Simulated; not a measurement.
# 2H-TiI2 monolayer in a perpendicular field, part 3 of 3

What dipole does a perpendicular field induce in the 2H-TiI2 monolayer, and does the gap follow? A positive field points along +c.

Plane-wave DFT, PBE-D4, built-in PAW (the session's first sound run).

So far, gap along the path (eV): step 3 (atoms held, field 0) 0.681; step 4 (field 0.1 V/Å) 0.681; step 5 (field -0.1 V/Å) 0.681; step 6 (field 0.5 V/Å) 0.674; step 7 (field -0.3 V/Å) 0.678.

### Step 9. With spin-orbit coupling

This step: plane-wave DFT, PBE, fully relativistic PAW with spin-orbit coupling.

Heavy atoms split their bands by spin-orbit coupling, so this run uses fully relativistic files and two-component states.

The input, input.yaml:

```yaml
crystal:
  lattice:
    - [3.7149945116, 0.0, 0.0]
    - [-1.8574972558, 3.217279622, 0.0]
    - [0.0, 0.0, 21.6098727915]
  atoms:
    - { symbol: I, position: [0.3333333333, 0.6666666667, 0.4164763063] }
    - { symbol: Ti, position: [0.0, 0.0, 0.5] }
    - { symbol: I, position: [0.3333333333, 0.6666666667, 0.5835236937] }
kpoints:
  mp_grid: { grid: [12, 12, 1] }
  band_path: { path: [[0, 0, 0], [0.12, 0, 0]], npoints: 24 }
hamiltonian:
  xc: pbe
  pseudopotentials: { kind: paw_fr }
magnetization:
  noncollinear: true
  spin_orbit: true
scf:
  occupations: { method: fermi_dirac, width: 0.02585 }
  convergence: { dr2_threshold: 1.0e-09 }
efield:
  axis: 3
  dipole_correction: true
  ramp_position: 0.97
  ramp_width: 0.06
  amplitude: 0
output:
  write_potential: true
  write_density: true
  volumetric_format: npy
```

On the command line:

```bash
dft run input.yaml --threads 2 --pin off --max-ram 3072MiB --backend cpu --events-out ev --progress --plain --runs-dir out
```

Numbers of over 12 decimals in the logs are rounded to 6 here.

Output:

```text
[...]
non-collinear run that drives no moment, with spin-orbit: no starting moment large enough to seed its density (crystal.atoms[].spin), no starting occupations that ask for one, no magnetisation constraint and no magnetic field, so the semilocal B_xc is pinned to zero
Crystal: 3 atoms, lattice volume = 258.285 Å³
Basis set: ecut = 420 eV, 5077 PW (Γ)
Bands: 56, of which v1, the nominal top of the filled ones, is band 46 counted from 1 (45 counted from 0)
Symmetry: 6 space group operations + 6 with time reversal
k-points: 19 of 144 (time reversal used)
Projection manifold: j_resolved (fully-relativistic pseudo-atomic orbitals)
[...]
SCF iter   1: F=—  HF=-17534.174935 eV  |F-HF|=—  |Δ(HF+E_count)|=         —  Δρ=1.80e-2  dr2=3.85e0  dr2_m=0.00e0 (ungated)  ethr=3.10e-3  |M|=0.00e0 ∫|m|=0.00e0 μB  |m|>n=0.0e0 m-floor=0.0e0 τ_xc=0.0e0  β_m=0.30  p=0.000 e·Å  D=6.77e-14 V/Å  ΔV_dip=-0.00 eV  dr2_dipole=3.64e-7  V_vac-E_F(+/−)=5.17/5.17 eV  ⟨swp⟩=15.0  Hψ=6164  notcnv=0
[...]
spin=Noncollinear: Resta preconditioning applied to the charge; magnetization (m_x, m_y, m_z) channels mix plain (no charge-response kernel on spin).
SCF iter   2: F=—  HF=-17533.720075 eV  |F-HF|=—  |Δ(HF+E_count)|=   4.55e-1  Δρ=1.27e-2  dr2=4.26e-1  dr2_m=0.00e0 (ungated)  ethr=3.10e-3  |M|=0.00e0 ∫|m|=0.00e0 μB  |m|>n=0.0e0 m-floor=0.0e0 τ_xc=0.0e0  β_m=0.29  p=0.000 e·Å  D=7.75e-5 V/Å  ΔV_dip=-0.00 eV  dr2_dipole=3.13e-7  V_vac-E_F(+/−)=3.62/3.62 eV  ⟨swp⟩=3.2  Hψ=1763  notcnv=0  defer=38
[...]
SCF iter  11: F=-17533.622474 eV  HF=-17533.622474 eV  |F-HF|=5.60e-10  |Δ(HF+E_count)|=   6.40e-9  Δρ=3.72e-7  dr2=3.77e-10  dr2_m=0.00e0 (ungated)  ethr=2.17e-12  |M|=0.00e0 ∫|m|=0.00e0 μB  |m|>n=0.0e0 m-floor=0.0e0 τ_xc=0.0e0  p=-0.000 e·Å  D=-8.45e-8 V/Å  ΔV_dip=0.00 eV  dr2_dipole=5.82e-13  V_vac-E_F(+/−)=3.28/3.28 eV  ⟨swp⟩=13.7  Hψ=3841  notcnv=0
SCF 1 converged in 11 iterations: F = -17533.622474 eV  dr2 = 3.77e-10
[...]
SCF converged after 11 iterations
Magnetization: |M| = 0.0000 μB,  M = (+0.0000, +0.0000, +0.0000) μB
Absolute magnetization: 0.0000 μB (∫|m|)
  site 0: m = (+0.0000, +0.0000, +0.0000) μB, |m| = 0.0000 μB  (R = 1.16 Å)
  site 1: m = (+0.0000, +0.0000, +0.0000) μB, |m| = 0.0000 μB  (R = 1.16 Å)
  site 2: m = (+0.0000, +0.0000, +0.0000) μB, |m| = 0.0000 μB  (R = 1.16 Å)
Free energy (F): -17533.622474 eV
[...]
Internal energy: -17533.622474 eV  (E = F + TS)
E sigma→0 (E₀):  -17533.622474 eV
Entropy (-TS):   -0.000000 eV (-0.000 meV/atom)
Fermi energy:    1.397995 eV
Dipole field:    D = -0.000001 V/Å  (p = -0.000001 e·Å, saw-weighted, corrected)
Work function:   Φ+ = 3.2775 eV   Φ− = 3.2775 eV
[...]
--- Band table (eV; the first three rows and the last of 19) ---
  k-point 0: bands = [... 42 lower, -0.7588, -0.7588, 0.7876, 0.7876, 1.9649, 1.9649, 2.0239, 2.0239, ... 6 higher]
  k-point 1: bands = [... 42 lower, -0.9640, -0.9640, 0.7808, 0.7808, 1.9427, 1.9427, 1.9827, 1.9827, ... 6 higher]
  k-point 2: bands = [... 42 lower, -1.3754, -1.3754, 0.7048, 0.7048, 1.8382, 1.8382, 1.9982, 1.9982, ... 6 higher]
  k-point 18: bands = [... 42 lower, -2.1487, -2.1392, 1.0268, 1.1122, 1.7978, 1.8189, 2.2353, 2.3034, ... 6 higher]
```

Elapsed: 1.7 min, on 2 threads of Arm Neoverse V1, shared host; peak memory 1.3 GiB; 3.4 min of CPU time.

This step gave:

* dipole along the normal: -1.41e-6 e·Å
* gap along the path: 1.103 eV
* smallest direct gap along the path: 1.129 eV
* gap, the smaller of path and mesh: 0.6227 eV

Electronic bands along the path, in eV, zero at the Fermi level of the run, which the smearing sets inside the gap:

| point | band 43 | band 44 | band 45 | band 46 | band 47 | band 48 | band 49 | band 50 |
| --- | --- | --- | --- | --- | --- | --- | --- | --- |
| Γ | -2.16 | -2.16 | -0.61 | -0.61 | 0.57 | 0.57 | 0.63 | 0.63 |
| halfway | -2.27 | -2.27 | -0.61 | -0.61 | 0.57 | 0.57 | 0.60 | 0.60 |
| end | -2.54 | -2.54 | -0.64 | -0.64 | 0.49 | 0.49 | 0.58 | 0.58 |

The gap is 0.62 eV. The band edges sampled here don't span that gap, so no ionisation energy or affinity is read off.

### Step 10. Spin splitting near the zone centre, field 0

This step: plane-wave DFT, PBE, fully relativistic PAW with spin-orbit coupling; spin splitting near the zone centre.

Levels that meet at the zone centre are followed outwards; a split that grows in proportion to k gives the Rashba parameter as ΔE/2k.

This step gave:

* largest split over 2k that stays linear in k: 0 eV Å

Groups of levels that meet at the zone centre and whose split, tested at two k, grows in proportion to k or stays under 1 meV; groups that fail this test are left out. Spin splitting, by row:

| level at the first point (eV from the Fermi level) | states | split at k = 0.029 1/A (eV) | split over 2k (eV Å) |
| --- | --- | --- | --- |
| -2.157 | 2 | 0 | 0 |
| -0.6104 | 2 | 0 | 0 |
| 0.5669 | 2 | 0 | 0 |
| 0.6259 | 2 | 0 | 0 |
| 0.7858 | 2 | 0 | 0 |
| 0.8823 | 2 | 0 | 0 |
| 2.234 | 2 | 0 | 0 |

### Step 11. With spin-orbit coupling, field -0.2 V/Å

This step: plane-wave DFT, PBE, fully relativistic PAW with spin-orbit coupling.

The same in a field along the normal.

Edit input.yaml of step 9 so:

```diff
@@ -26,3 +26,3 @@
   ramp_width: 0.06
-  amplitude: 0
+  amplitude: -0.2
 output:
```

Output:

```text
[...]
Crystal: 3 atoms, lattice volume = 258.285 Å³
Basis set: ecut = 420 eV, 5077 PW (Γ)
Bands: 56, of which v1, the nominal top of the filled ones, is band 46 counted from 1 (45 counted from 0)
Symmetry: 6 space group operations + 6 with time reversal
k-points: 19 of 144 (time reversal used)
[...]
k-point 0: bands = [... 42 lower, -0.7607, -0.7607, 0.7846, 0.7846, 1.9616, 1.9616, 2.0219, 2.0219, ... 6 higher]
  k-point 1: bands = [... 42 lower, -0.9662, -0.9652, 0.7772, 0.7786, 1.9349, 1.9432, 1.9712, 1.9895, ... 6 higher]
  k-point 2: bands = [... 42 lower, -1.3797, -1.3710, 0.7013, 0.7030, 1.8332, 1.8341, 1.9889, 2.0029, ... 6 higher]
  k-point 18: bands = [... 42 lower, -2.1503, -2.1408, 1.0241, 1.1095, 1.7952, 1.8163, 2.2324, 2.3006, ... 6 higher]
[key lines of the parts left out:]
SCF converged after 11 iterations
Magnetization: |M| = 0.0000 μB,  M = (+0.0000, +0.0000, +0.0000) μB
Free energy (F): -17533.630320 eV
Fermi energy:    1.394815 eV
Dipole field:    D = -0.054982 V/Å  (p = -0.078479 e·Å, saw-weighted, corrected)
```

It took 1.7 min on 2 threads; peak memory 1.3 GiB; 3.4 min of CPU time.

This step gave:

| Quantity | Value |
| --- | --- |
| dipole along the normal | -0.07848 e·Å |
| gap along the path | 1.100 eV |
| smallest direct gap along the path | 1.125 eV |
| gap, the smaller of path and mesh | 0.6219 eV |

The dipole is -0.0785 e·Å, and the gap 0.622 eV.

### Step 12. Spin splitting near the zone centre, field -0.2 V/Å

This step: plane-wave DFT, PBE, fully relativistic PAW with spin-orbit coupling; spin splitting near the zone centre.

Numbers from this step:

| Item | Value |
| --- | --- |
| largest split over 2k that stays linear in k | 0.1058 eV Å |

### Step 13. Varying the input

This step: plane-wave DFT, PBE-D4, built-in PAW.

An input spoilt on purpose, to show how the run answers: it repeats the earlier run at 0.1 V/Å with efield.ramp_position from 0.97 to 0.475, and scf.max_iter set to 60.

input.yaml, the sections that differ from step 11:

```yaml
kpoints:
  mp_grid: { grid: [12, 12, 1] }
  band_path:
    path: [[0, 0, 0], [0.5, 0, 0], [0.33333333, 0.33333333, 0], [0, 0, 0]]
    npoints: 16
hamiltonian:
  xc: pbe
  dispersion: d4
scf:
  occupations: { method: fermi_dirac, width: 0.02585 }
  convergence: { dr2_threshold: 1.0e-10 }
  max_iter: 60
efield:
  axis: 3
  dipole_correction: true
  ramp_position: 0.475
  ramp_width: 0.06
  amplitude: 0.1
# crystal, output: as in step 11
# magnetization: removed
```

Output:

```text
Engine: dft, aarch64-unknown-linux-gnu
Pseudopotentials: kind: paw
Pseudopotential: I, paw, valence charge 17, recommended cutoff 420 eV (normal), I.paw
Pseudopotential: Ti, paw, valence charge 12, recommended cutoff 420 eV (normal), Ti.paw
Functional definition: PBE
  parameter kappa = 0.804
  parameter beta = 0.066725
  exchange = pbe_x(kappa = kappa, mu = beta*pi^2/3)
  correlation = pbe_c(beta = beta)
Crystal: 3 atoms, lattice volume = 258.285 Å³
Basis set: ecut = 420 eV, 5077 PW (Γ)
Bands: 28, of which v1, the nominal top of the filled ones, is band 23 counted from 1 (22 counted from 0)
Symmetry: 6 space group operations
k-points: 19 of 144 (time reversal used)
Non-local potential: I, projectors of the file, l = 0: 2, l = 1: 2, l = 2: 2, l = 3: 2
Non-local potential: Ti, projectors of the file, l = 0: 3, l = 1: 2, l = 2: 3, l = 3: 1
PAW form: soft (Blöchl's): semilocal exchange-correlation on the pseudo side does not see the compensation charge
PAW one-centre angular grid: I, 590 points (default); XC on 64 Gauss nodes
PAW one-centre angular grid: Ti, 590 points (default); XC on 64 Gauss nodes
Initial density: superposition of atomic densities (neutral atoms: chi_scale 0, normalization atom, screened)
Initial wavefunctions: pseudopotential atomic-orbital guess
Functional: x = pbe(κ = 0.804, μ = 0.219515), c = pbe(β = 0.066725)
Error: efield: ion 1 (Ti) at fractional coordinate 0.5000 along the field axis lies inside the sawtooth ramp with 2 of the planes that the density is read on at each end, [0.4617, 0.5483] — the ramp must sit in vacuum (an ion there feels the fictitious reversed slope); set or move the ramp (efield.ramp_position / ramp_width) or move the geometry
```

Elapsed: 0.33 s, on 2 threads; peak memory 0.3 GiB.

The input was rejected at the start.

The program's message: “Error: efield: ion 1 (Ti) at fractional coordinate 0.5000 along the field axis lies inside the sawtooth ramp with 2 of the planes that the density is read on at each end, [0.4617, 0.5483] — the ramp m …”

The fault put into the input: the ramp among the atoms.

### Step 14. The same run with other settings

Another changed input: it repeats the earlier run at 0.1 V/Å with efield.dipole_correction from true to false.

Edit input.yaml of step 13 so:

```diff
@@ -20,7 +20,6 @@
   convergence: { dr2_threshold: 1.0e-10 }
-  max_iter: 60
 efield:
   axis: 3
-  dipole_correction: true
-  ramp_position: 0.475
+  dipole_correction: false
+  ramp_position: 0.97
   ramp_width: 0.06
```

Output:

```text
[...]
Crystal: 3 atoms, lattice volume = 258.285 Å³
Basis set: ecut = 420 eV, 5077 PW (Γ)
Bands: 28, of which v1, the nominal top of the filled ones, is band 23 counted from 1 (22 counted from 0)
Symmetry: 6 space group operations
k-points: 19 of 144 (time reversal used)
[...]
SCF iter   1: F=—  HF=-17528.323203 eV  |F-HF|=—  |Δ(HF+E_count)|=         —  Δρ=2.77e-3  dr2=1.06e-1  ethr=1.77e-3  p=0.000 e·Å  V_vac-E_F(+/−)=4.50/2.53 eV  ⟨swp⟩=10.9  Hψ=3020  notcnv=0
[...]
SCF iter  10: F=-17528.311487 eV  HF=-17528.311487 eV  |F-HF|=8.00e-11  |Δ(HF+E_count)|=   2.46e-9  Δρ=1.42e-7  dr2=5.39e-11  ethr=1.00e-12  p=0.054 e·Å  V_vac-E_F(+/−)=4.21/2.31 eV  ⟨swp⟩=5.5  Hψ=1572  notcnv=0
SCF 1 converged in 10 iterations: F = -17528.311487 eV  dr2 = 5.39e-11
[...]
SCF converged after 10 iterations
Free energy (F): -17528.311487 eV
[...]
Internal energy: -17528.311487 eV  (E = F + TS)
E sigma→0 (E₀):  -17528.311487 eV
Entropy (-TS):   -0.000000 eV (-0.000 meV/atom)
Fermi energy:    1.375175 eV
Dipole field:    D = 0.037801 V/Å  (p = 0.053956 e·Å, saw-weighted)
Work function:   not extracted (applied field tilts the vacuum); planar V_es + V_field profile in the machine report
[...]
--- Band table (eV; the first three rows and the last of 19) ---
  k-point 0: bands = [... 19 lower, -1.5903, -1.0813, -1.0813, 0.7691, 2.0561, 2.0561, 2.1313, 2.1313, ... 1 higher]
  k-point 1: bands = [... 19 lower, -1.6096, -1.3847, -1.2029, 0.7631, 1.9920, 2.0069, 2.0892, 2.1495, ... 1 higher]
  k-point 2: bands = [... 19 lower, -2.0925, -1.6692, -1.4953, 0.6885, 1.8442, 1.9938, 2.0158, 2.3567, ... 1 higher]
  k-point 18: bands = [... 19 lower, -3.8048, -3.7748, -2.1798, 1.0542, 1.7929, 2.2579, 2.5646, 3.0756, ... 1 higher]
```

It took 16 s on 2 threads; peak memory 0.5 GiB.

```
                               quantity  this run  earlier run  difference
          dipole along the normal (e·Å)   0.05396      0.03915       0.015
                gap along the path (eV)    0.6805       0.6808     -2.5e-4
smallest direct gap along the path (eV)    0.7387       0.7387      1.4e-5
```

With the dipole correction off, the periodic images add a field of their own to the typed one.

What moves beyond 0.01 in its unit (for the dipole 0.5 % and 5e-5 e·Å): dipole along the normal (+0.0148 e·Å).

These numbers are not those of the isolated slab.

### Step 15. Results

| Quantity | Value |
| --- | --- |
| gap without field | 0.681 eV |
| ionisation energy, upper face | 3.62 eV |
| electron affinity, upper face | 2.94 eV |
| equivalent conductor thickness, atoms held | 5.93 Å |
| largest split over 2k that stays linear in k at 0 V/Å | 0 eV Å |
| largest split over 2k that stays linear in k at -0.2 V/Å | 0.106 eV Å |

The induced dipole equals that of a perfect conductor 5.93 Å thick, while the outer atoms lie 3.61 Å apart; an out-of-plane ε follows only once a thickness t is chosen, by 1 − 1/ε = 5.93 Å / t. The gap stays within 0.01 eV of 0.68 eV over the fields run, up to 0.5 V/Å in size. Semilocal functionals give gaps that are too small, and excitons are not included. The field series itself is without spin-orbit coupling.

[Logs are printed without paths, hosts, clocks, repeated set-up lines and the standing remarks that a program may print on its own settings, such as how far it seeks lower states.]

[Hosts, paths, dates, database ids (printed as entryN), source tags and the programs' standing remarks are cut or masked in the printed files.]

[Maps of the electrostatic potential energy from the program leave out the sawtooth potential of an applied field or a dipole correction, so their vacuum need not be flat; planar profiles and work functions include it.]
